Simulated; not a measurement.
```yaml
crystal:
  lattice:
    - [1.804, 1.041539886, 5.794]
    - [-1.804, 1.041539886, 5.794]
    - [0.0, -2.083079771, 5.794]
  atoms:
    - { symbol: "Y", position: [0.743, 0.743, 0.743] }
    - { symbol: "Y", position: [0.257, 0.257, 0.257] }
    - { symbol: B, position: [0.0, 0.0, 0.0] }
kpoints:
  mp_grid: { grid: [9, 9, 9] }
scf:
  occupations: { method: fermi_dirac, width: 0.05 }
hamiltonian:
  xc: pbe
  pseudopotentials: { kind: paw }
relax:
  f_tol: 0.015
  max_steps: 70
  cell: {}
output:
  forces: true
  stress: true
# title: Y2B: relaxing a made-up structure
# method: DFT, PBE, plane-wave PAW, default files, scalar-relativistic, no spin, cell and ions relaxed at zero pressure
# program: unnamed code
# settings: cutoff 420 eV, 9×9×9 k-mesh, Fermi-Dirac occupations, smearing width 0.05 eV
# cost: 1 run, 7.2 s in all on 4 threads of Arm Neoverse V2, shared host (the runs of this entry)
# space group, relaxed: R-3m
# conventional cell: a = 3.745, b = 3.745, c = 18.910 Å; α = 90.0°, β = 90.0°, γ = 120.0°
# volume per atom: 25.52 Å³ (guess 21.77)
```

[Logs are printed without paths, hosts, clocks, repeated set-up lines and the standing remarks that a program may print on its own settings, such as how far it seeks lower states.]

[Hosts, paths, dates, database ids (printed as entryN), source tags and the programs' standing remarks are cut or masked in the printed files.]
